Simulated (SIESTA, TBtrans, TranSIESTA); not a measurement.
# Transport through In chain with one H atom in line, part 3 of 4

Wanted: T(E) and the current-voltage curve of In chain with one H atom in line. The current runs along the third cell vector; the first and last atoms are layers of the leads.

SIESTA 5.4.2, TranSIESTA 5.4.2 and TBtrans 5.4.2; PBE, numerical atomic orbitals (SZP), PseudoDojo norm-conserving files converted to PSML; Green functions with half-infinite leads (the session's first sound run).

So far, transmission at the Fermi level: step 4 (transmission at zero bias, case first run) 2.81. Also open channels of the lead: step 4 3.00.

### Step 6. Transmission and current under bias, bias 0.1 V

This step: PBE, numerical atomic orbitals (SZP), PseudoDojo norm-conserving files converted to PSML; open system by non-equilibrium Green functions (TBtrans 5.4.2).

The transmission is formed anew from the Hamiltonian under bias, and the current is its integral weighted by the difference of the leads' Fermi functions.

TBT.fdf reads:

```
TS.Voltage 0.1 eV
%block TBT.k
  1 0 0 0.0
  0 1 0 0.0
  0 0 1 0.0
%endblock TBT.k
%block TBT.Contour.line
  from -2.0125 eV to 2.0125 eV
  delta 0.025 eV
  method mid-rule
%endblock TBT.Contour.line
TBT.T.Bulk true
TBT.DOS.Gf true
TBT.T.Eig 3
TBT.Elecs.Eta 0.0001 eV
TBT.DOS.A true
TBT.Current.Orb true
%include DEV.fdf
```

The run is started by

```bash
$ OMP_NUM_THREADS=1 mpirun -n 2 tbtrans TBT.fdf > main.tbt0.1.out
```

Output:

```text
[set-up: chosen lines alone; mixer, timer, moment and ruler lines and repeats of a warning are left out throughout]
                           *  WELCOME TO TBtrans  *
reinit: Reading from file TBT.fdf
reinit: System Label: DEV
tbt: Number of transport k-points = 1
tbt: Electronic temperature (reference)             =  300.0000 K
tbt: Voltage                                        =    0.1000 Volts
tbt:           >> Electrodes <<
tbt: >> Left
tbt:   Chemical shift                               =    0.050000 eV
tbt:   Electronic temperature                       =  300.000000 K
tbt:   Electrode self-energy imaginary Eta          =  0.1000E-03 eV
tbt: >> Right
tbt:   Chemical shift                               =   -0.050000 eV
tbt:   Electronic temperature                       =  300.000000 K
tbt:   Electrode self-energy imaginary Eta          =  0.1000E-03 eV
ts:              >> TBtrans contour <<
 Left principal cell is perfect!
 Right principal cell is perfect!
Region (5): [A]-device
  [ 4 -- 8 ]
  [ 1 -- 3 ]
  [ 4 -- 5 ]
  [ 9 -- 11 ]
  [ 7 -- 8 ]
Region (2): [TRI] device region
tbt: [memory] sum of electrode and sparse: 471.094 kB
tbt: Estimated file size of DEV.TBT.nc: 2.120 MB
[...]
Currents (ensure entire Fermi function window):
Left -> Right, V [V] / I [A]: 0.100000     V / 0.105634E-04 A
Left -> Right, V [V] / P [W]: 0.100000     V / -.499514E-06 W
```

Wall time 1.4 s (2 MPI ranks of Arm Neoverse V1, shared host); peak memory 0.18 GiB.

Numbers from this step:

| Item | Value |
| --- | --- |
| transmission at the Fermi level | 2.778 |
| current | 2.11e-5 A, both spins |

One spin; bias 0.1 V; set to 0 where a lead has no channel. Table of transmission by energy, zero at the mean Fermi level:

```csv
energy (eV),transmission
-2.000,0.355
-1.800,0
-1.600,0
-1.400,0
-1.200,0.0797
-1.000,0.464
-0.800,0.612
-0.600,0.695
-0.400,0.749
-0.200,0.787
0.000,2.78
0.200,2.81
0.300,2.82
0.400,2.81
0.600,2.80
0.800,2.79
1.000,2.77
1.200,2.75
1.400,2.73
1.600,2.71
1.800,2.69
2.000,2.66
```

The current is 21.1 μA for both spins, so I/V is 2.73 G0. TBtrans prints one spin, half of that. By hand: Landauer's sum over the window from -0.05 to 0.05 eV: T at five even points is 2.76, 2.77, 2.78, 2.78, 2.79, Simpson's rule gives a mean of 2.78, and I ≈ 77.48 µS × 2.78 × 0.1 V = 21.5 μA, with sharp Fermi edges.

### Step 7. The open system under bias, bias 0.2 V

This step: PBE, numerical atomic orbitals (SZP), PseudoDojo norm-conserving files converted to PSML; open system by non-equilibrium Green functions (TranSIESTA 5.4.2).

The bias moves on to 0.2 V from the last converged density.

DEV.fdf reads:

```
SystemLabel DEV
NumberOfAtoms 11
NumberOfSpecies 2
%block ChemicalSpeciesLabel
  1 49 In
  2 1 H
%endblock ChemicalSpeciesLabel
LatticeConstant 1.0 Ang
%block LatticeVectors
  9.000000 0.000000 0.000000
  0.000000 9.000000 0.000000
  0.000000 0.000000 29.944400
%endblock LatticeVectors
AtomicCoordinatesFormat Ang
%block AtomicCoordinatesAndAtomicSpecies
  4.500000 4.500000 1.475000 1
  4.500000 4.500000 4.425000 1
  4.500000 4.500000 7.375000 1
  4.500000 4.500000 10.325000 1
  4.500000 4.500000 13.275000 1
  4.500000 4.500000 14.972200 2
  4.500000 4.500000 16.669400 1
  4.500000 4.500000 19.619400 1
  4.500000 4.500000 22.569400 1
  4.500000 4.500000 25.519400 1
  4.500000 4.500000 28.469400 1
%endblock AtomicCoordinatesAndAtomicSpecies
XC.Functional GGA
XC.Authors PBE
PAO.BasisSize SZP
PAO.EnergyShift 0.01 Ry
PAO.SplitNorm 0.15
Mesh.Cutoff 250 Ry
ElectronicTemperature 300 K
Spin non-polarized
MaxSCFIterations 120
SCF.MustConverge true
SCF.DM.Tolerance 0.002
SCF.H.Tolerance 0.03 eV
TS.SCF.DM.Tolerance 0.0001
TS.SCF.H.Tolerance 3.675e-04 Ry
SCF.Mixer.Method Pulay
SCF.Mixer.Weight 0.1
SCF.Mixer.History 4
WriteMullikenPop 1
%block kgrid.MonkhorstPack
  1 0 0 0.0
  0 1 0 0.0
  0 0 6 0.0
%endblock kgrid.MonkhorstPack
%block TS.Elecs
  Left
  Right
%endblock TS.Elecs
%block TS.Elec.Left
  HS ELEC.TSHS
  DM-init bulk
  chemical-potential Left
  semi-inf-direction -A3
  electrode-position 1
  bulk true
  Eta 0.0001 eV
  Out-of-core true
  tbt.Out-of-core false
%endblock TS.Elec.Left
%block TS.Elec.Right
  HS ELEC.TSHS
  DM-init bulk
  chemical-potential Right
  semi-inf-direction +A3
  electrode-position end -1
  bulk true
  Eta 0.0001 eV
  Out-of-core true
  tbt.Out-of-core false
%endblock TS.Elec.Right
%block TS.ChemPots
  Left
  Right
%endblock TS.ChemPots
%block TS.ChemPot.Left
  mu V/2
  contour.eq
    begin
      C-Left
      T-Left
    end
%endblock TS.ChemPot.Left
%block TS.Contour.C-Left
  part circle
  from -40.0 eV + V/2 to -10 kT + V/2
  points 25
  method g-legendre
%endblock TS.Contour.C-Left
%block TS.Contour.T-Left
  part tail
  from prev to inf
  points 10
  method g-fermi
%endblock TS.Contour.T-Left
%block TS.ChemPot.Right
  mu -V/2
  contour.eq
    begin
      C-Right
      T-Right
    end
%endblock TS.ChemPot.Right
%block TS.Contour.C-Right
  part circle
  from -40.0 eV - V/2 to -10 kT - V/2
  points 25
  method g-legendre
%endblock TS.Contour.C-Right
%block TS.Contour.T-Right
  part tail
  from prev to inf
  points 10
  method g-fermi
%endblock TS.Contour.T-Right
TS.Elecs.Neglect.Principal true
TS.Contours.Eq.Pole 2.5 eV
%block TS.Contours.nEq
  neq
%endblock TS.Contours.nEq
%block TS.Contour.nEq.neq
  part line
  from -|V|/2 - 5 kT to |V|/2 + 5 kT
  delta 0.02 eV
  method mid-rule
%endblock TS.Contour.nEq.neq
SaveElectrostaticPotential true
DM.UseSaveDM true
SolutionMethod transiesta
TS.Voltage 0.2 eV
TS.SCF.dQ.Converge false
TS.Contours.nEq.Eta 0.005 eV
```

The run is started by

```bash
$ OMP_NUM_THREADS=1 mpirun -n 2 siesta DEV.fdf > main.scf0.2.out
```

Output:

```text
[...]
initatomlists: Number of atoms, orbitals, and projectors:     11   144   185
siesta: k-grid: Number of k-points = 4
ts: Voltage                                         =    0.2000 Volts
Attempting to read DM, EDM from TSDE file... Succeeded...
InitMesh: MESH = 90 x 90 x 288 = 2332800
[...]
iscf     Eharris(eV)        E_KS(eV)     FreeEng(eV)     dDmax    Ef(eV) dHmax(eV)
[...]
ts-scf:   11   -22499.025881   -22499.023158   -22499.023158  0.000266 -3.455735  0.016480
ts-q:    52.401    38.363     0.586    38.363     0.629 -0.216E-01
[...]
ts-q:    52.401    38.363     0.586    38.363     0.629 -0.210E-01
ts-scf:   14   -22499.019758   -22499.020316   -22499.020316  0.000038 -3.455735  0.001922
[...]
SCF Convergence by DM+H criterion
max |DM_out - DM_in|         :     0.0000376154
max |H_out - H_in|      (eV) :     0.0019222884
     Q(TS) - Q(dev)          :    -0.0210484326
SCF cycle converged after 14 iterations
Total charge                  [Q]  :    130.97895
Excess charge                [dQ]  : -2.10484E-02
siesta:         Total =  -18071.432222
siesta:         Fermi =      -3.455735
dhscf: Vacuum level (max, mean) =    0.103934   -0.054088 eV
Job completed
```

Elapsed: 26 s, on 2 MPI ranks; peak memory 0.75 GiB.

Electrostatic, mean over the points within 1.5 Å of the atoms' projections. Table of potential energy less that at 0 V, bias 0.2 V by z:

z (Å), potential energy less that at 0 V, bias 0.2 V (eV) and a bar from the least value:
```
        0      0.100 ##############################
        1      0.088 #############################
        2      0.074 ###########################
        3      0.058 #########################
        4      0.042 #######################
        5      0.026 #####################
        6      0.016 ####################
        7      0.019 ####################
        8      0.015 ####################
        9     -0.077 #########
       10     -0.149 
       11     -0.113 ####
       12     -0.047 ############
       13      0.000 ##################
       14      0.001 ##################
       15     -0.014 ################
       16     -0.030 ##############
       17     -0.041 #############
       18     -0.037 #############
       19     -0.045 #############
       20     -0.051 ############
       21     -0.067 ##########
       22     -0.091 #######
       23     -0.086 ########
       24     -0.074 #########
       25     -0.070 ##########
       26     -0.071 #########
       27     -0.075 #########
       28     -0.082 ########
       29     -0.091 #######
```

The open region is not held to a fixed charge; it ends 0.021 electron under neutrality, which is small. Over a third of the bias falls in the electrode layers or within 2 Å of them; a longer scattering region was not tried.

### Step 8. Transmission and current under bias, bias 0.2 V

This step: PBE, numerical atomic orbitals (SZP), PseudoDojo norm-conserving files converted to PSML; open system by non-equilibrium Green functions (TBtrans 5.4.2).

TBT.fdf: that of step 6 with these lines changed.

```diff
@@ -1,2 +1,2 @@
-TS.Voltage 0.1 eV
+TS.Voltage 0.2 eV
 %block TBT.k
```

The run is started by

```bash
$ OMP_NUM_THREADS=1 mpirun -n 2 tbtrans TBT.fdf > main.tbt0.2.out
```

Output:

```text
[set-up: chosen lines alone; mixer, timer, moment and ruler lines and repeats of a warning are left out throughout]
                           *  WELCOME TO TBtrans  *
reinit: Reading from file TBT.fdf
reinit: System Label: DEV
tbt: Number of transport k-points = 1
tbt: Electronic temperature (reference)             =  300.0000 K
tbt: Voltage                                        =    0.2000 Volts
tbt:           >> Electrodes <<
tbt: >> Left
tbt:   Chemical shift                               =    0.100000 eV
tbt:   Electronic temperature                       =  300.000000 K
[...]
tbt:   Chemical shift                               =   -0.100000 eV
tbt:   Electronic temperature                       =  300.000000 K
tbt:   Electrode self-energy imaginary Eta          =  0.1000E-03 eV
ts:              >> TBtrans contour <<
 Left principal cell is perfect!
 Right principal cell is perfect!
Region (5): [A]-device
  [ 4 -- 8 ]
  [ 1 -- 3 ]
  [ 4 -- 5 ]
  [ 9 -- 11 ]
  [ 7 -- 8 ]
Region (2): [TRI] device region
tbt: [memory] sum of electrode and sparse: 471.094 kB
tbt: Estimated file size of DEV.TBT.nc: 2.120 MB
[...]
Currents (ensure entire Fermi function window):
Left -> Right, V [V] / I [A]: 0.200000     V / 0.162275E-04 A
Left -> Right, V [V] / P [W]: 0.200000     V / -.127600E-05 W
```

The job ended after 1.4 s (2 MPI ranks; peak memory 0.18 GiB).

One spin; bias 0.2 V; set to 0 where a lead has no channel. The transmission by energy, zero at the mean Fermi level:

```csv
energy (eV),transmission
-2.000,0
-1.900,0
-1.800,0
-1.700,0
-1.600,0
-1.500,0
-1.400,0
-1.300,0
-1.200,0
-1.100,0.285
-1.000,0.448
-0.900,0.544
-0.800,0.611
-0.700,0.661
-0.600,0.700
-0.500,0.730
-0.400,0.755
-0.300,0.776
-0.200,0.794
-0.100,0.815
0.000,2.47
0.100,2.66
0.200,2.72
0.300,2.74
0.400,2.75
0.500,2.75
0.600,2.75
0.700,2.76
0.800,2.77
0.900,2.78
1.000,2.79
1.100,2.79
1.150,2.79
1.200,2.79
1.300,2.78
1.400,2.78
1.500,2.76
1.600,2.75
1.700,2.73
1.800,2.71
1.900,2.69
2.000,2.67
```

The current is 32.5 μA for both spins, so I/V is 2.09 G0. TBtrans prints one spin, half of that.

### Step 9. The open system under bias, bias 0.4 V

This step: PBE, numerical atomic orbitals (SZP), PseudoDojo norm-conserving files converted to PSML; open system by non-equilibrium Green functions (TranSIESTA 5.4.2).

The bias moves on to 0.4 V from the last converged density.

DEV.fdf: that of step 7 with these lines changed.

```diff
@@ -134,3 +134,3 @@
 SolutionMethod transiesta
-TS.Voltage 0.2 eV
+TS.Voltage 0.4 eV
 TS.SCF.dQ.Converge false
```

The run is started by

```bash
$ OMP_NUM_THREADS=1 mpirun -n 2 siesta DEV.fdf > main.scf0.4.out
```

Output:

```text
[...]
initatomlists: Number of atoms, orbitals, and projectors:     11   144   185
siesta: k-grid: Number of k-points = 4
ts: Voltage                                         =    0.4000 Volts
Attempting to read DM, EDM from TSDE file... Succeeded...
InitMesh: MESH = 90 x 90 x 288 = 2332800
[...]
iscf     Eharris(eV)        E_KS(eV)     FreeEng(eV)     dDmax    Ef(eV) dHmax(eV)
[...]
ts-scf:   13   -22498.947275   -22498.968647   -22498.968647  0.000750 -3.455735  0.025214
ts-q:    52.403    38.363     0.556    38.363     0.618 -0.595E-01
[...]
ts-q:    52.404    38.363     0.556    38.363     0.618 -0.588E-01
ts-scf:   16   -22498.964879   -22498.967002   -22498.967002  0.000042 -3.455735  0.003102
[...]
SCF Convergence by DM+H criterion
max |DM_out - DM_in|         :     0.0000420267
max |H_out - H_in|      (eV) :     0.0031020229
     Q(TS) - Q(dev)          :    -0.0587525580
SCF cycle converged after 16 iterations
Total charge                  [Q]  :    130.94125
Excess charge                [dQ]  : -5.87526E-02
siesta:         Total =  -18071.378909
siesta:         Fermi =      -3.455735
dhscf: Vacuum level (max, mean) =    0.203914   -0.122001 eV
Job completed
```

It took 28 s on 2 MPI ranks; peak memory 0.75 GiB.

Electrostatic, mean over the points within 1.5 Å of the atoms' projections. The potential energy less that at 0 V, bias 0.4 V by z:

z (Å), potential energy less that at 0 V, bias 0.4 V (eV) and a bar from the least value:
```
        0      0.200 ##############################
        1      0.175 #############################
        2      0.147 ###########################
        3      0.114 ##########################
        4      0.079 ########################
        5      0.045 ######################
        6      0.022 #####################
        7      0.032 #####################
        8      0.028 #####################
        9     -0.187 ##########
       10     -0.382 
       11     -0.311 ####
       12     -0.187 ##########
       13     -0.102 ##############
       14     -0.086 ###############
       15     -0.100 ###############
       16     -0.117 ##############
       17     -0.135 #############
       18     -0.125 #############
       19     -0.145 ############
       20     -0.164 ###########
       21     -0.175 ###########
       22     -0.200 #########
       23     -0.188 ##########
       24     -0.164 ###########
       25     -0.153 ############
       26     -0.151 ############
       27     -0.156 ############
       28     -0.166 ###########
       29     -0.182 ##########
```

The open region is not held to a fixed charge; it ends 0.059 electron under neutrality, which can shift levels. The potential overshoots the leads' levels inside the junction.

### Step 10. Transmission and current under bias, bias 0.4 V

This step: PBE, numerical atomic orbitals (SZP), PseudoDojo norm-conserving files converted to PSML; open system by non-equilibrium Green functions (TBtrans 5.4.2).

TBT.fdf: that of step 8 with these lines changed.

```diff
@@ -1,2 +1,2 @@
-TS.Voltage 0.2 eV
+TS.Voltage 0.4 eV
 %block TBT.k
```

The run is started by

```bash
$ OMP_NUM_THREADS=1 mpirun -n 2 tbtrans TBT.fdf > main.tbt0.4.out
```

Output:

```text
[set-up: chosen lines alone; mixer, timer, moment and ruler lines and repeats of a warning are left out throughout]
                           *  WELCOME TO TBtrans  *
reinit: Reading from file TBT.fdf
reinit: System Label: DEV
tbt: Number of transport k-points = 1
tbt: Electronic temperature (reference)             =  300.0000 K
tbt: Voltage                                        =    0.4000 Volts
tbt:           >> Electrodes <<
tbt: >> Left
tbt:   Chemical shift                               =    0.200000 eV
tbt:   Electronic temperature                       =  300.000000 K
[...]
tbt:   Chemical shift                               =   -0.200000 eV
tbt:   Electronic temperature                       =  300.000000 K
tbt:   Electrode self-energy imaginary Eta          =  0.1000E-03 eV
ts:              >> TBtrans contour <<
 Left principal cell is perfect!
 Right principal cell is perfect!
Region (5): [A]-device
  [ 4 -- 8 ]
  [ 1 -- 3 ]
  [ 4 -- 5 ]
  [ 9 -- 11 ]
  [ 7 -- 8 ]
Region (2): [TRI] device region
tbt: [memory] sum of electrode and sparse: 471.094 kB
tbt: Estimated file size of DEV.TBT.nc: 2.120 MB
[...]
Currents (ensure entire Fermi function window):
Left -> Right, V [V] / I [A]: 0.400000     V / 0.207195E-04 A
Left -> Right, V [V] / P [W]: 0.400000     V / -.304883E-05 W
```

Run time: 1.4 s. Hardware: 2 MPI ranks; peak memory 0.18 GiB.

One spin; bias 0.4 V; set to 0 where a lead has no channel. Transmission against energy, zero at the mean Fermi level:

```csv
energy (eV),transmission
-2.000,0
-1.900,0
-1.800,0
-1.700,0
-1.600,0
-1.500,0
-1.400,0
-1.300,0
-1.200,0
-1.100,0
-1.000,0.348
-0.900,0.513
-0.800,0.604
-0.700,0.665
-0.600,0.710
-0.500,0.744
-0.400,0.771
-0.300,0.794
-0.200,0.813
-0.100,0.828
0.000,0.842
0.100,2.08
0.200,2.39
0.300,2.51
0.400,2.58
0.500,2.63
0.600,2.68
0.700,2.73
0.800,2.77
0.900,2.81
1.000,2.83
1.100,2.85
1.175,2.85
1.200,2.85
1.300,2.84
1.400,2.83
1.500,2.80
1.600,2.77
1.700,2.73
1.800,2.70
1.900,2.66
2.000,2.62
```

The current is 41.4 μA for both spins, so I/V is 1.34 G0. TBtrans prints one spin, half of that. It rests on the potential of the step before, which overshoots the leads' levels, so it shares that doubt. By hand: Landauer's sum over the window from -0.2 to 0.2 eV: T at five even points is 0.813, 0.828, 0.842, 2.08, 2.39, Simpson's rule gives a mean of 1.38, and I ≈ 77.48 µS × 1.38 × 0.4 V = 42.6 μA, with sharp Fermi edges.

### Step 11. Self-consistent junction under bias, bias 0.7 V

This step: PBE, numerical atomic orbitals (SZP), PseudoDojo norm-conserving files converted to PSML; open system by non-equilibrium Green functions (TranSIESTA 5.4.2).

The bias moves on to 0.7 V from the last converged density.

DEV.fdf: that of step 9 with these lines changed.

```diff
@@ -134,3 +134,3 @@
 SolutionMethod transiesta
-TS.Voltage 0.4 eV
+TS.Voltage 0.7 eV
 TS.SCF.dQ.Converge false
```

The run is started by

```bash
$ OMP_NUM_THREADS=1 mpirun -n 2 siesta DEV.fdf > main.scf0.7.out
```

Output:

```text
[...]
initatomlists: Number of atoms, orbitals, and projectors:     11   144   185
siesta: k-grid: Number of k-points = 4
ts: Voltage                                         =    0.7000 Volts
Attempting to read DM, EDM from TSDE file... Succeeded...
InitMesh: MESH = 90 x 90 x 288 = 2332800
[...]
iscf     Eharris(eV)        E_KS(eV)     FreeEng(eV)     dDmax    Ef(eV) dHmax(eV)
[...]
ts-scf:   13   -22498.916270   -22498.913235   -22498.913235  0.000331 -3.455735  0.045330
ts-q:    52.389    38.363     0.546    38.363     0.607 -0.936E-01
[...]
ts-q:    52.387    38.363     0.546    38.363     0.608 -0.961E-01
ts-scf:   16   -22498.895495   -22498.896564   -22498.896564  0.000032 -3.455735  0.004422
[...]
SCF Convergence by DM+H criterion
max |DM_out - DM_in|         :     0.0000316165
max |H_out - H_in|      (eV) :     0.0044220758
     Q(TS) - Q(dev)          :    -0.0960903171
SCF cycle converged after 16 iterations
Total charge                  [Q]  :    130.90391
Excess charge                [dQ]  : -9.60903E-02
siesta:         Total =  -18071.308471
siesta:         Fermi =      -3.455735
dhscf: Vacuum level (max, mean) =    0.353891   -0.204745 eV
Job completed
```

Elapsed: 29 s, on 2 MPI ranks; peak memory 0.75 GiB.

Electrostatic, mean over the points within 1.5 Å of the atoms' projections. Table of potential energy less that at 0 V, bias 0.7 V by z:

```csv
z (Å),"potential energy less that at 0 V, bias 0.7 V (eV)"
0,0.350
1,0.313
2,0.269
3,0.219
4,0.166
5,0.115
6,0.0855
7,0.111
8,0.111
9,-0.254
10,-0.625
11,-0.534
12,-0.373
13,-0.260
14,-0.225
15,-0.232
16,-0.253
17,-0.275
18,-0.248
19,-0.277
20,-0.308
21,-0.321
22,-0.355
23,-0.339
24,-0.302
25,-0.283
26,-0.278
27,-0.285
28,-0.300
29,-0.323
```

The open region is not held to a fixed charge; it ends 0.096 electron under neutrality, which can shift levels. The potential overshoots the leads' levels inside the junction.

### Step 12. Side by side

Results by setting:

```csv
bias (V),excess charge of the open region (e)
0.1,-0.00108
0.2,-0.021
0.4,-0.0588
0.7,-0.0961
```

The potential energy less that at 0 V (0.1) oscillates, so the rows of the table below give means over windows of 5.72 Å about each position, cut where the curve ends. Its maxima inside the range that stand out by 2 % of the span (Å: eV): 7.6: 0.0308, 13.3: 0.0155, 19.4: -0.00556, 24.7: -0.0346. Its minima: 5.9: 0.0251, 10.3: -0.0262, 16.7: -0.0138, 22.3: -0.0436.

The runs together. The potential energy less that at 0 V by z; means over each step:

```csv
z (Å),0.1 (eV),0.2 (eV),0.4 (eV),0.7 (eV)
2.86,0.0368,0.0595,0.116,0.222
8.58,0.00546,-0.0501,-0.137,-0.191
14.30,0.00118,-0.0217,-0.122,-0.273
20.02,-0.0188,-0.0592,-0.162,-0.302
25.74,-0.0380,-0.0756,-0.161,-0.295
```

[end of part 3 of 4]

[Logs are printed without paths, hosts, clocks, repeated set-up lines and the standing remarks that a program may print on its own settings, such as how far it seeks lower states.]

[Hosts, paths, dates, database ids (printed as entryN), source tags and the programs' standing remarks are cut or masked in the printed files.]

[The hand estimate by Mott's formula is printed only where it lies within 25 % of the full integral.]
